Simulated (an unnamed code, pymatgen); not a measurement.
# Simulating diffraction from CdPb2

Wanted: positions, intensities and indices of the lines of CdPb2. A made-up structure: cell and coordinates come from a PBE relaxation of a made-up starting structure.

Library: pymatgen 2026.9.24; kinematic powder X-ray diffraction, neutral independent atoms without anomalous dispersion, Lorentz-polarisation factor of an unpolarised beam without monochromator.

## Run 1: Fe Kα (mean) X-rays, λ = 1.93735 Å

run.py:

```python
from pymatgen.analysis.diffraction.xrd import XRDCalculator
from pymatgen.core import Lattice, Structure

s = Structure.from_spacegroup(
    "R-3m", Lattice.hexagonal(5.10258, 12.86325),
    ["Pb", "Cd"],
    [[1/3, 2/3, 0.91319],
     [0, 0, 0]], tol=1e-3)
print(s.composition.formula, "|", len(s), "sites | density %.3f g/cm^3" % s.density)
calc = XRDCalculator(wavelength="FeKa")
pat = calc.get_pattern(s, two_theta_range=(10, 80))
print("two_theta,d_spacing,intensity,reflections")
for tt, d, i, hkls in zip(pat.x, pat.d_hkls, pat.y, pat.hkls):
    if i < 0.1:
        continue
    print(f"{tt:.3f},{d:.4f},{i:.2f}," + " ".join("(" + " ".join(map(str, h["hkl"])) + ")x%d" % h["multiplicity"] for h in hkls))
```

```console
$ python run.py
```

```text
Cd3 Pb6 | 9 sites | density 9.048 g/cm^3
two_theta,d_spacing,intensity,reflections
26.114,4.2878,3.66,(0 0 0 3)x2
26.804,4.1792,20.02,(1 0 -1 1)x12
30.848,3.6421,76.16,(1 0 -1 2)x12
43.745,2.6002,100.00,(1 0 -1 4)x12
44.628,2.5513,95.29,(2 -1 -1 0)x6
51.658,2.2233,5.81,(1 0 -1 5)x12
52.439,2.1925,3.34,(2 -1 -1 3)x12
52.826,2.1776,3.27,(2 0 -2 1)x12
53.723,2.1439,5.95,(0 0 0 6)x2
55.235,2.0896,16.89,(2 0 -2 2)x12
64.271,1.8211,33.97,(2 0 -2 4)x12
69.626,1.6967,0.23,(1 0 -1 7)x12
70.608,1.6762,2.34,(2 0 -2 5)x12
71.583,1.6563,2.67,(3 -1 -2 1)x24
72.339,1.6413,16.05,(2 -1 -1 6)x12
73.626,1.6166,15.69,(3 -1 -2 2)x24
79.746,1.5110,19.01,(1 0 -1 8)x12
```

Run time: 1.7 s on 4 threads of Arm Neoverse V1 (shared host), peak memory 0.16 GiB.

17 lines are printed; the strongest is 104 at 43.74° (d = 2.600 Å).

## Run 2: Fe Kα (mean) X-rays, λ = 1.93735 Å

Changes to run.py:

```diff
@@ -7 +7 @@
-    [[1/3, 2/3, 0.91319],
+    [[1/3, 2/3, 0.91506],
```

```console
$ python run.py
```

```text
Cd3 Pb6 | 9 sites | density 9.048 g/cm^3
two_theta,d_spacing,intensity,reflections
26.114,4.2878,4.89,(0 0 0 3)x2
26.804,4.1792,18.44,(1 0 -1 1)x12
30.848,3.6421,75.96,(1 0 -1 2)x12
43.745,2.6002,100.00,(1 0 -1 4)x12
44.628,2.5513,94.85,(2 -1 -1 0)x6
51.658,2.2233,4.17,(1 0 -1 5)x12
52.439,2.1925,4.53,(2 -1 -1 3)x12
52.826,2.1776,3.00,(2 0 -2 1)x12
53.723,2.1439,6.03,(0 0 0 6)x2
55.235,2.0896,16.85,(2 0 -2 2)x12
64.271,1.8211,33.97,(2 0 -2 4)x12
69.626,1.6967,0.67,(1 0 -1 7)x12
70.608,1.6762,1.67,(2 0 -2 5)x12
71.583,1.6563,2.45,(3 -1 -2 1)x24
72.339,1.6413,16.28,(2 -1 -1 6)x12
73.626,1.6166,15.65,(3 -1 -2 2)x24
79.746,1.5110,19.29,(1 0 -1 8)x12
```

Time and hardware: 1.7 s on 4 threads of Arm Neoverse V1 (shared host), peak memory 0.16 GiB.

17 lines are printed; the strongest is 104 at 43.74° (d = 2.600 Å), with the Pb site 1 moved along a free direction, symmetry kept, shift (Å) = 0.0241.

## Run 3: Fe Kα (mean) X-rays, λ = 1.93735 Å

Changes to run.py:

```diff
@@ -7 +7 @@
-    [[1/3, 2/3, 0.91506],
+    [[1/3, 2/3, 0.91694],
```

```console
$ python run.py
```

```text
Cd3 Pb6 | 9 sites | density 9.048 g/cm^3
two_theta,d_spacing,intensity,reflections
26.114,4.2878,6.32,(0 0 0 3)x2
26.804,4.1792,16.98,(1 0 -1 1)x12
30.848,3.6421,75.91,(1 0 -1 2)x12
43.745,2.6002,100.00,(1 0 -1 4)x12
44.628,2.5513,94.73,(2 -1 -1 0)x6
51.658,2.2233,2.80,(1 0 -1 5)x12
52.439,2.1925,5.92,(2 -1 -1 3)x12
52.826,2.1776,2.75,(2 0 -2 1)x12
53.723,2.1439,6.05,(0 0 0 6)x2
55.235,2.0896,16.83,(2 0 -2 2)x12
64.271,1.8211,33.97,(2 0 -2 4)x12
69.626,1.6967,1.34,(1 0 -1 7)x12
70.608,1.6762,1.11,(2 0 -2 5)x12
71.583,1.6563,2.24,(3 -1 -2 1)x24
72.339,1.6413,16.33,(2 -1 -1 6)x12
73.626,1.6166,15.64,(3 -1 -2 2)x24
79.746,1.5110,19.36,(1 0 -1 8)x12
```

It took 1.7 s on 4 threads of Arm Neoverse V1, on a shared host, peak memory 0.16 GiB.

17 lines are printed; the strongest is 104 at 43.74° (d = 2.600 Å), with the Pb site 1 moved along a free direction, symmetry kept, shift (Å) = 0.0482.

## Run 4: Fe Kα (mean) X-rays, λ = 1.93735 Å

Changes to run.py:

```diff
@@ -7 +7 @@
-    [[1/3, 2/3, 0.91694],
+    [[1/3, 2/3, 0.92068],
```

```console
$ python run.py
```

```text
Cd3 Pb6 | 9 sites | density 9.048 g/cm^3
two_theta,d_spacing,intensity,reflections
26.114,4.2878,9.81,(0 0 0 3)x2
26.804,4.1792,14.41,(1 0 -1 1)x12
30.848,3.6421,76.24,(1 0 -1 2)x12
43.745,2.6002,100.00,(1 0 -1 4)x12
44.628,2.5513,95.48,(2 -1 -1 0)x6
51.658,2.2233,0.90,(1 0 -1 5)x12
52.439,2.1925,9.31,(2 -1 -1 3)x12
52.826,2.1776,2.32,(2 0 -2 1)x12
53.723,2.1439,5.91,(0 0 0 6)x2
55.235,2.0896,16.91,(2 0 -2 2)x12
64.271,1.8211,33.97,(2 0 -2 4)x12
69.626,1.6967,3.38,(1 0 -1 7)x12
70.608,1.6762,0.34,(2 0 -2 5)x12
71.583,1.6563,1.88,(3 -1 -2 1)x24
72.339,1.6413,15.96,(2 -1 -1 6)x12
73.626,1.6166,15.71,(3 -1 -2 2)x24
79.746,1.5110,18.90,(1 0 -1 8)x12
```

Time and hardware: 1.8 s on 4 threads of Arm Neoverse V1, on a shared host, peak memory 0.16 GiB.

17 lines are printed; the strongest is 104 at 43.74° (d = 2.600 Å), with the Pb site 1 moved along a free direction, symmetry kept, shift (Å) = 0.0964.

**Reading.** The cell of run 1 is trigonal, R-3m. All indices obey -h+k+l=3n, so the lattice is rhombohedrally centred (R). The space group sets no further condition on zones or rows. Absences alone leave R3, R-3, R32, R3m and R-3m; intensities must choose among them. pymatgen writes hexagonal indices with four numbers and prints one member of each family of equal d, which need not be the member that the centring allows; its multiplicities count absent members too.

[Logs are printed without paths, hosts, clocks, repeated set-up lines and the standing remarks that a program may print on its own settings, such as how far it seeks lower states.]

[A formula made up here can match a known compound.]
